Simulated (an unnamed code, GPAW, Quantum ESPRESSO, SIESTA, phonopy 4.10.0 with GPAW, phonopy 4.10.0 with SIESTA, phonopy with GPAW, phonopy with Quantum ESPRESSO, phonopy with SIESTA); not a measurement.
# KH3Pb (Pm-3m): modes at Γ in several programs, part 2 of 2

Is this structure of KH3Pb (Pm-3m) stable at the zone centre, and do the programs agree?

Quantum ESPRESSO 7.5; DFT LDA, plane waves, GBRV ultrasoft pseudopotentials (first level; the others are named where they enter).

So far, highest optical zone-centre mode (no LO-TO term) (cm⁻¹): step 5 (force constants by phonopy, Quantum ESPRESSO LDA (own cell)) 332.

The structure was built from a prototype and need not be the compound's stable phase.

## Step 7: Forces on displaced atoms, GPAW LDA (own cell)

Level of this step: DFT LDA, scalar-relativistic, plane waves, GPAW PAW setups (GPAW).

forces.py

```python
import os
import numpy as np
from ase.io import read, write
from gpaw import GPAW, PW, FermiDirac
from glob import glob
from ase.parallel import parprint, world

def calculator(label):
    return GPAW(mode=PW(650), xc='LDA', kpts={'size': (6, 6, 6), 'gamma': True}, occupations=FermiDirac(0.01),
                convergence={'forces': 1e-4, 'density': 1e-7}, maxiter=200, txt=label + '.txt')

forces = []
for name in sorted(glob('POSCAR-*')):
    atoms = read(name, format='vasp')
    atoms.calc = calculator(name.replace('POSCAR', 'disp'))
    forces.append(atoms.get_forces())
    parprint(name, 'energy', round(atoms.get_potential_energy(), 6), 'eV  largest force', round(float(abs(forces[-1]).max()), 5), 'eV/A', flush=True)
if world.rank == 0:
    np.save('forces.npy', np.array(forces))
```

POSCAR

```
K  Pb H 
 1.0000000000000000
     4.4039191999999980    0.0000000000000000    0.0000000000000000
     0.0000000000000000    4.4039191999999980    0.0000000000000000
     0.0000000000000000    0.0000000000000000    4.4039191999999980
 K   Pb  H  
   1   1   3
Direct
  0.0000000000000000  0.0000000000000000  0.0000000000000000
  0.5000000000000000  0.5000000000000000  0.5000000000000000
  0.5000000000000000  0.5000000000000000  0.0000000000000000
  0.5000000000000000  0.0000000000000000  0.5000000000000000
  0.0000000000000000  0.5000000000000000  0.5000000000000000
```

displace.py

```python
import phonopy
from phonopy.interface.calculator import read_crystal_structure, write_supercells_with_displacements

cell, info = read_crystal_structure('POSCAR', interface_mode='vasp')
ph = phonopy.Phonopy(cell, supercell_matrix=[1, 1, 1], primitive_matrix='P')
ph.generate_displacements(distance=0.02)
write_supercells_with_displacements('vasp', ph.supercell, ph.supercells_with_displacements)
ph.save('phonopy_disp.yaml')
print(len(ph.supercells_with_displacements), 'displaced supercells of', len(ph.supercell), 'atoms')
```

The run is started by

```bash
python displace.py
mpirun -n 4 gpaw python forces.py
```

Output:

```text
POSCAR-001 energy -15.874242 eV  largest force 0.02018 eV/A
POSCAR-002 energy -15.874204 eV  largest force 0.04799 eV/A
POSCAR-003 energy -15.874761 eV  largest force 0.06134 eV/A
```

Worked out from the results:

```
net force left over, by displaced cell : 0, 0, 0 eV/Å
```

The largest force components lie between 0.020 and 0.061 eV/Å. The forces are taken at 650 eV, well under the cutoff of the relaxation, so they carry a larger basis error.

## Step 8: Force constants by phonopy, GPAW LDA (own cell)

phonons.py

```python
import numpy as np
import phonopy

ph = phonopy.load('phonopy_disp.yaml', produce_fc=False, is_nac=False)
f = np.load('forces.npy')
ph.forces = f - f.mean(axis=1, keepdims=True)
ph.produce_force_constants()
ph.symmetrize_force_constants()
ph.run_qpoints([[0, 0, 0]])
print('THz', np.round(ph.qpoints.frequencies[0], 3))
ph.set_irreps([0, 0, 0], degeneracy_tolerance=0.05)
ph.show_irreps()
```

The run is started by

```bash
python phonons.py
```

Output:

```text
THz [-33.259 -33.259 -33.259  -7.45   -7.45   -7.45   -0.     -0.      0.
   1.356   1.356   1.356   9.793   9.793   9.793]

-------------------------------
  Irreducible representations
-------------------------------
q-point: [0. 0. 0.]
Point group: m-3m
Point group at q-point: m-3m

Original rotation matrices:

     1         2         3         4         5         6
 --------  --------  --------  --------  --------  --------
  1  0  0  -1  0  0   0 -1  0   0  1  0  -1  0  0   1  0  0
  0  1  0   0 -1  0   1  0  0  -1  0  0   0 -1  0   0  1  0
  0  0  1   0  0 -1   0  0  1   0  0 -1   0  0  1   0  0 -1

     7         8         9        10        11        12
 --------  --------  --------  --------  --------  --------
  0  1  0   0 -1  0   1  0  0  -1  0  0   0 -1  0   0  1  0
 -1  0  0   1  0  0   0 -1  0   0  1  0  -1  0  0   1  0  0
  0  0  1   0  0 -1   0  0 -1   0  0  1   0  0 -1   0  0  1

    13        14        15        16        17        18
 --------  --------  --------  --------  --------  --------
 -1  0  0   1  0  0   0  1  0   0 -1  0   0  0  1   0  0 -1
  0  1  0   0 -1  0   1  0  0  -1  0  0   1  0  0  -1  0  0
  0  0 -1   0  0  1   0  0 -1   0  0  1   0  1  0   0 -1  0

    19        20        21        22        23        24
 --------  --------  --------  --------  --------  --------
  0  0  1   0  0 -1   0  0  1   0  0 -1   0  0  1   0  0 -1
  0 -1  0   0  1  0  -1  0  0   1  0  0   0  1  0   0 -1  0
  1  0  0  -1  0  0   0 -1  0   0  1  0  -1  0  0   1  0  0

    25        26        27        28        29        30
 --------  --------  --------  --------  --------  --------
  0  0 -1   0  0  1   0  0 -1   0  0  1   0  0 -1   0  0  1
  1  0  0  -1  0  0   0 -1  0   0  1  0  -1  0  0   1  0  0
  0 -1  0   0  1  0  -1  0  0   1  0  0   0  1  0   0 -1  0

    31        32        33        34        35        36
 --------  --------  --------  --------  --------  --------
  0  0 -1   0  0  1   0  1  0   0 -1  0   1  0  0  -1  0  0
[...]
37        38        39        40        41        42
 --------  --------  --------  --------  --------  --------
[...]
43        44        45        46        47        48
 --------  --------  --------  --------  --------  --------
[...]
Transformation matrix:

 1.000  0.000  0.000
 0.000  1.000  0.000
 0.000  0.000  1.000

Rotation matrices after transformation matrix:

     E         i        C4        S4       C4^2       sgh
 --------  --------  --------  --------  --------  --------
[...]
C4        S4       C4^2       sgh       C2        sgd
 --------  --------  --------  --------  --------  --------
[...]
C4^2       sgh       C2        sgd       C3        S6
 --------  --------  --------  --------  --------  --------
[...]
C2        sgd       C3        S6        C4        S4
 --------  --------  --------  --------  --------  --------
[...]
C3        S6        C2        sgd       C3        S6
 --------  --------  --------  --------  --------  --------
[...]
C4        S4        C3        S6        C4        S4
 --------  --------  --------  --------  --------  --------
[...]
0  1  0   0 -1  0   0  0  1   0  0 -1   0  0  1   0  0 -1
  1  0  0  -1  0  0   1  0  0  -1  0  0   0 -1  0   0  1  0

    C3        S6        C2        sgd       C3        S6
 --------  --------  --------  --------  --------  --------
  0 -1  0   0  1  0  -1  0  0   1  0  0   0 -1  0   0  1  0
  0  0  1   0  0 -1   0  0  1   0  0 -1   0  0 -1   0  0  1
 -1  0  0   1  0  0   0  1  0   0 -1  0   1  0  0  -1  0  0

    C2        sgd       C3        S6        C4        S4
 --------  --------  --------  --------  --------  --------
 -1  0  0   1  0  0   0  1  0   0 -1  0   1  0  0  -1  0  0
  0  0 -1   0  0  1   0  0 -1   0  0  1   0  0 -1   0  0  1
  0 -1  0   0  1  0  -1  0  0   1  0  0   0  1  0   0 -1  0

Character table:

  1 ( -33.259): T1u
    ( 3,   0.0) ( 3, 180.0) ( 1,   0.0) ( 1, 180.0) ( 1, 180.0) ( 1,   0.0)
    ( 1,   0.0) ( 1, 180.0) ( 1, 180.0) ( 1,   0.0) ( 1, 180.0) ( 1,   0.0)
    ( 1, 180.0) ( 1,   0.0) ( 1, 180.0) ( 1,   0.0) ( 0,   0.0) ( 0,   0.0)
    ( 1, 180.0) ( 1,   0.0) ( 0,   0.0) ( 0,   0.0) ( 1,   0.0) ( 1, 180.0)
    ( 0,   0.0) ( 0,   0.0) ( 1, 180.0) ( 1,   0.0) ( 0,   0.0) ( 0,   0.0)
    ( 1,   0.0) ( 1, 180.0) ( 0,   0.0) ( 0,   0.0) ( 1,   0.0) ( 1, 180.0)
    ( 0,   0.0) ( 0,   0.0) ( 1, 180.0) ( 1,   0.0) ( 0,   0.0) ( 0,   0.0)
    ( 1, 180.0) ( 1,   0.0) ( 0,   0.0) ( 0,   0.0) ( 1,   0.0) ( 1, 180.0)

  4 (  -7.450): T2u
    ( 3,   0.0) ( 3, 180.0) ( 1, 180.0) ( 1,   0.0) ( 1, 180.0) ( 1,   0.0)
    ( 1, 180.0) ( 1,   0.0) ( 1, 180.0) ( 1,   0.0) ( 1,   0.0) ( 1, 180.0)
    ( 1, 180.0) ( 1,   0.0) ( 1,   0.0) ( 1, 180.0) ( 0,   0.0) ( 0,   0.0)
    ( 1,   0.0) ( 1, 180.0) ( 0,   0.0) ( 0,   0.0) ( 1, 180.0) ( 1,   0.0)
    ( 0,   0.0) ( 0,   0.0) ( 1,   0.0) ( 1, 180.0) ( 0,   0.0) ( 0,   0.0)
    ( 1, 180.0) ( 1,   0.0) ( 0,   0.0) ( 0,   0.0) ( 1, 180.0) ( 1,   0.0)
    ( 0,   0.0) ( 0,   0.0) ( 1,   0.0) ( 1, 180.0) ( 0,   0.0) ( 0,   0.0)
    ( 1,   0.0) ( 1, 180.0) ( 0,   0.0) ( 0,   0.0) ( 1, 180.0) ( 1,   0.0)

  7 (  -0.000): T1u
[...]
10 (   1.356): T1u
[...]
13 (   9.793): T1u
    ( 3,   0.0) ( 3, 180.0) ( 1,   0.0) ( 1, 180.0) ( 1, 180.0) ( 1,   0.0)
    ( 1,   0.0) ( 1, 180.0) ( 1, 180.0) ( 1,   0.0) ( 1, 180.0) ( 1,   0.0)
    ( 1, 180.0) ( 1,   0.0) ( 1, 180.0) ( 1,   0.0) ( 0,   0.0) ( 0,   0.0)
    ( 1, 180.0) ( 1,   0.0) ( 0,   0.0) ( 0,   0.0) ( 1,   0.0) ( 1, 180.0)
    ( 0,   0.0) ( 0,   0.0) ( 1, 180.0) ( 1,   0.0) ( 0,   0.0) ( 0,   0.0)
    ( 1,   0.0) ( 1, 180.0) ( 0,   0.0) ( 0,   0.0) ( 1,   0.0) ( 1, 180.0)
    ( 0,   0.0) ( 0,   0.0) ( 1, 180.0) ( 1,   0.0) ( 0,   0.0) ( 0,   0.0)
    ( 1, 180.0) ( 1,   0.0) ( 0,   0.0) ( 0,   0.0) ( 1,   0.0) ( 1, 180.0)
```

Worked out from the results:

```yaml
highest_optical_zone_centre_mode_no_lo_to_term: 326.7 cm⁻¹
lowest_optical_zone_centre_mode: -1109 cm⁻¹
```

No LO-TO term; unit eigenvectors of the mass-weighted matrix. Modes at Γ, with each element's share of the kinetic energy (negative means imaginary):

```tsv
mode	frequency (cm⁻¹)	symmetry	K %	Pb %	H %
1	-1109.4	T1u	0	0	100
2	-1109.4	T1u	0	0	100
3	-1109.4	T1u	0	0	100
4	-248.5	T2u	0	0	100
5	-248.5	T2u	0	0	100
6	-248.5	T2u	0	0	100
7	0.0	T1u	16	83	1
8	0.0	T1u	16	83	1
9	0.0	T1u	16	83	1
10	45.2	T1u	83	15	2
11	45.2	T1u	83	15	2
12	45.2	T1u	83	15	2
13	326.7	T1u	1	2	97
14	326.7	T1u	1	2	97
15	326.7	T1u	1	2	97
```

The highest optical mode goes from 332 cm⁻¹ in the first level to 327 cm⁻¹, in a cell 0.3 % smaller.

## Step 9: Side by side: Quantum ESPRESSO LDA GBRV ultrasoft 40 (own cell) and GPAW LDA 650 (own cell)

Both runs label their modes, so like is set beside like.

Numbers from this step:

```
root-mean-square difference : 91.92 cm⁻¹
largest difference          : 155.2 cm⁻¹
```

Optical modes, paired by symmetry label. Frequencies side by side, by row:

```tsv
q (reciprocal lattice)	mode	Quantum ESPRESSO LDA GBRV ultrasoft 40 (own cell) (cm⁻¹)	GPAW LDA 650 (own cell) (cm⁻¹)
0 0 0	1	-1011	-1109
0 0 0	2	-1011	-1109
0 0 0	3	-1011	-1109
0 0 0	4	-93.25	-248.5
0 0 0	5	-93.25	-248.5
0 0 0	6	-93.25	-248.5
0 0 0	10	44.82	45.25
0 0 0	11	44.82	45.25
0 0 0	12	44.82	45.25
0 0 0	13	332.5	326.7
0 0 0	14	332.5	326.7
0 0 0	15	332.5	326.7
```

The largest difference on the solved modes is 155.2 cm⁻¹, 15 % of the first level's largest frequency in size, on a mode that goes from 93i to 248i cm⁻¹.

## Step 10: Forces on displaced atoms, SIESTA LDA SZP

Strictly confined atomic orbitals (SZP) keep the basis small; forces then carry an error of the basis and a ripple from the real-space grid.

This step: DFT LDA, numerical atomic orbitals (SZP), PseudoDojo norm-conserving pseudopotentials converted to PSML (SIESTA 5.4.2).

forces.py

```python
import os
import numpy as np
from ase.io import read, write
from ase.units import Rydberg
from ase.calculators.siesta import Siesta
from ase.calculators.siesta.parameters import Species
from glob import glob

def calculator(label):
    return Siesta(label='siesta', directory=label, command='mpirun -n 4 siesta < PREFIX.fdf > PREFIX.out', xc='PW92', basis_set='SZP',
                  energy_shift=0.002 * Rydberg, mesh_cutoff=800 * Rydberg, spin='non-polarized', pseudo_path=os.path.abspath('pseudo'), symlink_pseudos=True,
                  species=[Species(symbol=e, basis_set='SZP', pseudopotential=e + '.psml') for e in ['K', 'Pb', 'H']],
                  fdf_arguments={'kgrid.MonkhorstPack': ['6 0 0 0.0', '0 6 0 0.0', '0 0 6 0.0'], 'SCF.DM.Tolerance': 1e-6, 'MaxSCFIterations': 200, 'SCF.MustConverge': True,
                                 'ElectronicTemperature': '0.01 eV', 'SCF.Mixer.Weight': 0.2, 'SCF.Mixer.History': 8, 'Diag.ParallelOverK': True,
                                 'Grid.CellSampling': ['0.5 0.5 0.0', '0.5 0.0 0.5', '0.0 0.5 0.5']})

forces = []
for name in sorted(glob('POSCAR-*')):
    atoms = read(name, format='vasp')
    atoms.calc = calculator(name.replace('POSCAR', 'disp'))
    forces.append(atoms.get_forces())
    print(name, 'energy', round(atoms.get_potential_energy(), 6), 'eV  largest force', round(float(abs(forces[-1]).max()), 5), 'eV/A', flush=True)
np.save('forces.npy', np.array(forces))
```

POSCAR

```
K  Pb H 
 1.0000000000000000
     4.4077121000000021    0.0000000000000000    0.0000000000000000
     0.0000000000000000    4.4077121000000021    0.0000000000000000
     0.0000000000000000    0.0000000000000000    4.4077121000000021
 K   Pb  H  
   1   1   3
Direct
  0.0000000000000000  0.0000000000000000  0.0000000000000000
  0.5000000000000000  0.5000000000000000  0.5000000000000000
  0.5000000000000000  0.5000000000000000  0.0000000000000000
  0.5000000000000000  0.0000000000000000  0.5000000000000000
  0.0000000000000000  0.5000000000000000  0.5000000000000000
```

displace.py is that of step 7.

The run is started by

```bash
python displace.py
python forces.py
```

Output:

```text
POSCAR-001 energy -2771.719794 eV  largest force 0.02005 eV/A
POSCAR-002 energy -2771.719723 eV  largest force 0.03131 eV/A
POSCAR-003 energy -2771.720188 eV  largest force 0.03767 eV/A
```

Numbers from this step:

```
net force left over, by displaced cell : 0, 1.50e-4, 1.00e-5 eV/Å
```

The largest force components lie between 0.020 and 0.038 eV/Å.

## Step 11: Force constants by phonopy, SIESTA LDA SZP

phonons.py is that of step 8.

The run is started by

```bash
python phonons.py
```

Output:

```text
THz [-25.911 -25.911 -25.911  -0.     -0.      0.      2.474   2.474   2.474
   7.27    7.27    7.27   12.057  12.057  12.057]

-------------------------------
  Irreducible representations
-------------------------------
q-point: [0. 0. 0.]
Point group: m-3m
Point group at q-point: m-3m

Original rotation matrices:

     1         2         3         4         5         6
 --------  --------  --------  --------  --------  --------
  1  0  0  -1  0  0   0 -1  0   0  1  0  -1  0  0   1  0  0
  0  1  0   0 -1  0   1  0  0  -1  0  0   0 -1  0   0  1  0
  0  0  1   0  0 -1   0  0  1   0  0 -1   0  0  1   0  0 -1

     7         8         9        10        11        12
 --------  --------  --------  --------  --------  --------
[...]
13        14        15        16        17        18
 --------  --------  --------  --------  --------  --------
[...]
37        38        39        40        41        42
[...]
43        44        45        46        47        48
[...]
Transformation matrix:

 1.000  0.000  0.000
[...]
C2        sgd       C3        S6        C4        S4
[...]
C3        S6        C2        sgd       C3        S6
[...]
C4        S4        C3        S6        C4        S4
[...]
C3        S6        C2        sgd       C3        S6
 --------  --------  --------  --------  --------  --------
[...]
C2        sgd       C3        S6        C4        S4
 --------  --------  --------  --------  --------  --------
[...]
0  0 -1   0  0  1   0  0 -1   0  0  1   0  0 -1   0  0  1
  0 -1  0   0  1  0  -1  0  0   1  0  0   0  1  0   0 -1  0

Character table:

  1 ( -25.911): T1u
    ( 3,   0.0) ( 3, 180.0) ( 1,   0.0) ( 1, 180.0) ( 1, 180.0) ( 1,   0.0)
    ( 1,   0.0) ( 1, 180.0) ( 1, 180.0) ( 1,   0.0) ( 1, 180.0) ( 1,   0.0)
    ( 1, 180.0) ( 1,   0.0) ( 1, 180.0) ( 1,   0.0) ( 0,   0.0) ( 0,   0.0)
[...]
4 (  -0.000): T1u
[...]
7 (   2.474): T1u
[...]
10 (   7.270): T2u
[...]
13 (  12.057): T1u
[...]
( 0,   0.0) ( 0,   0.0) ( 1, 180.0) ( 1,   0.0) ( 0,   0.0) ( 0,   0.0)
    ( 1, 180.0) ( 1,   0.0) ( 0,   0.0) ( 0,   0.0) ( 1,   0.0) ( 1, 180.0)
```

Numbers from this step:

| Item | Value |
| --- | --- |
| highest optical zone-centre mode (no LO-TO term) | 402.2 cm⁻¹ |
| lowest optical zone-centre mode | -864.3 cm⁻¹ |

No LO-TO term; unit eigenvectors of the mass-weighted matrix. Modes at Γ, with each element's share of the kinetic energy (negative means imaginary):

```tsv
mode	frequency (cm⁻¹)	symmetry	K %	Pb %	H %
1	-864.3	T1u	0	0	100
2	-864.3	T1u	0	0	100
3	-864.3	T1u	0	0	100
4	0.0	T1u	16	83	1
5	0.0	T1u	16	83	1
6	0.0	T1u	16	83	1
7	82.5	T1u	84	15	0
8	82.5	T1u	84	15	0
9	82.5	T1u	84	15	0
10	242.5	T2u	0	0	100
11	242.5	T2u	0	0	100
12	242.5	T2u	0	0	100
13	402.2	T1u	0	1	99
14	402.2	T1u	0	1	99
15	402.2	T1u	0	1	99
```

Displacements in mode 1 (-864.3 cm⁻¹), the largest set to 1:
```
K1   0.00  0.00  0.00
Pb2  0.00  0.00  0.00
H3   0.00 -0.05  1.00
H4   0.00  0.43 -0.13
H5   0.00 -0.05 -0.13
```

Displacements in mode 12 (242.5 cm⁻¹), the largest set to 1:
```
K1   0.00  0.00  0.00
Pb2  0.00  0.00  0.00
H3  -0.17  1.00  0.00
H4   0.17  0.00 -0.10
H5   0.00 -1.00  0.10
```

The highest optical mode goes from 332 cm⁻¹ in the first level to 402 cm⁻¹ in the same cell.

## Step 12: The two compared: Quantum ESPRESSO LDA GBRV ultrasoft 40 (own cell) and SIESTA LDA SZP

Numbers from this step:

```yaml
root_mean_square_difference: 187.4 cm⁻¹
largest_difference: 335.7 cm⁻¹
```

Optical modes, paired by symmetry label. Frequencies side by side, by row:

```tsv
q (reciprocal lattice)	mode	Quantum ESPRESSO LDA GBRV ultrasoft 40 (own cell) (cm⁻¹)	SIESTA LDA SZP (cm⁻¹)
0 0 0	1	-1011	-864.3
0 0 0	2	-1011	-864.3
0 0 0	3	-1011	-864.3
0 0 0	4	-93.25	242.5
0 0 0	5	-93.25	242.5
0 0 0	6	-93.25	242.5
0 0 0	10	44.82	82.51
0 0 0	11	44.82	82.51
0 0 0	12	44.82	82.51
0 0 0	13	332.5	402.2
0 0 0	14	332.5	402.2
0 0 0	15	332.5	402.2
```

The largest difference on the solved modes is 335.7 cm⁻¹, 33 % of the first level's largest frequency in size, on a mode that goes from 93i to 242 cm⁻¹.

## Step 13: All levels side by side

Results are set side by side.

Optical modes at the zone centre, no LO-TO term. Levels:

```tsv
level	volume (Å³/atom)	highest (cm⁻¹)	median (cm⁻¹)	lowest optical (cm⁻¹)	imaginary modes
Quantum ESPRESSO LDA GBRV ultrasoft 40 (own cell)	17.13	332.5	-24.2	-1011	6
GPAW LDA 650 (own cell)	17.08	326.7	-101.6	-1109	6
SIESTA LDA SZP	17.13	402.2	162.5	-864.3	3
```

The highest mode spans 326.7 to 402.2 cm⁻¹ over the rows.

## Step 14: Summary of results

```yaml
space_group_after_relaxation: Pm-3m
highest_and_lowest_optical_mode_quantum_espresso_lda_gbrv_ultrasoft_40_own_cell: 332 and -1011 cm⁻¹
highest_and_lowest_optical_mode_gpaw_lda_650_own_cell: 327 and -1109 cm⁻¹
highest_and_lowest_optical_mode_siesta_lda_szp: 402 and -864 cm⁻¹
highest_optical_zone_centre_mode_no_lo_to_term_first_level: 332.5 cm⁻¹
```

With Quantum ESPRESSO LDA the optical modes of KH3Pb at the zone centre run from 1011i to 332 cm⁻¹, so the structure is a saddle point at this level. Without the LO-TO term the highest polar mode is the transverse one. In the first level's cell, SIESTA LDA SZP misses Quantum ESPRESSO LDA GBRV ultrasoft 40 by 19 % of its largest frequency in size (root mean square). Each in its own relaxed cell, GPAW LDA 650 misses Quantum ESPRESSO LDA GBRV ultrasoft 40 by 9.1 % of its largest frequency in size (root mean square). GPAW LDA 650 (own cell) and SIESTA LDA SZP stand 27 % apart by the same measure. Imaginary modes count as negative numbers here; near zero a small change of the force constants moves a frequency far, so these shares overstate differences in soft modes and another measure could rank the levels otherwise. Every level has imaginary modes at the zone centre, so this structure is a saddle point. No LO-TO term was added to the displaced-cell results, so polar modes near Γ lack their splitting. These are harmonic frequencies at zero temperature: anharmonic shifts and linewidths and thermal expansion are left out. Spin-orbit coupling is left out, which can matter for the heavy elements here. The unnamed code's run uses PAW files made for PBE under another functional. The structure is a hypothetical one, built on a prototype.

[Host names and launcher messages were left out of these logs when they were recorded.]

[Logs are printed without paths, hosts, clocks, repeated set-up lines and the standing remarks that a program may print on its own settings, such as how far it seeks lower states.]

[Hosts, paths, dates, database ids (printed as entryN), source tags and the programs' standing remarks are cut or masked in the printed files.]
